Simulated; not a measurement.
Entries from a set of simulations; values are calculated unless marked as measured.

C (Fd-3m):TiV (split vacancy) (0), core-level shifts. The cell holds 63 atoms: 62 C and 1 Ti. Cell: a = 7.063 Å, b = 7.063 Å, c = 7.063 Å, α = 90.0°, β = 90.0°, γ = 90.0°. It derives from C (space group Fd-3m). Nearest the centre at fractional (0.438, 0.438, 0.562): Ti63 at 0.39 Å, C26 at 1.97 Å, C22 at 2.00 Å, C59 at 2.01 Å, C12 at 2.09 Å, C41 at 2.09 Å, C37 at 2.11 Å, C18 at 2.61 Å. The calculation used plane-wave PAW DFT, LDA; core-level binding energies by total-energy differences with a full core hole, atom by atom, with cutoff 420 eV, 1×1×1 k-mesh, smearing width 0.01 eV, host energy dense -242.993 eV/atom, host miss at planned k 0.0928277 eV/atom, planned k 1x1x1 Gamma-centred, labelled C_a: 54, Ti_b: 62, C_c: 25, C_d: 11, C_e: 17, C_f: 13, distances C_a: 5.351, Ti_b: 0.392, C_c: 1.97, C_d: 2.086, C_e: 2.607, C_f: 3.103 Å, PAW set soft 2, cell from the host's, relaxed in a run of its own. The shift of C 1s on C26, 2.0 Å from the centre is -2.06 eV and the shift of C 1s on C12, 2.1 Å from the centre is -1.87 eV. The shift of C 1s on C14, 3.1 Å from the centre is -0.29 eV and the shift of C 1s on C18, 2.6 Å from the centre is -0.11 eV. It took 1 run, 39 s in all on 4 threads of Arm Neoverse V2, shared host (the runs of this entry). The largest shift is -2.06 eV, on C26: a lower binding energy, as for an atom that has gained charge or whose hole is screened by the defect's electrons. Total-energy differences hold the final-state screening. The far atom is only some ångströms off, so it stands for the bulk roughly; holes see their images. In doubt: the core-hole state may not be the lowest, which bears on core levels. The run is spin-polarised, with a total moment of 2.00 μB a cell (absolute 2.06). One k-point samples the zone, so gaps and level spacings can miss the band edges. The program's warnings: stability check not made. Limits: sampling at the zone centre alone can move energies of charged and open-shell states by tenths of an eV or more in cells of this size; the images are only 7.1 Å apart; LDA makes the gap too small and tends to spread out bound carriers.

[Hosts, paths, dates, database ids (printed as entryN), source tags and the programs' standing remarks are cut or masked in the printed files.]
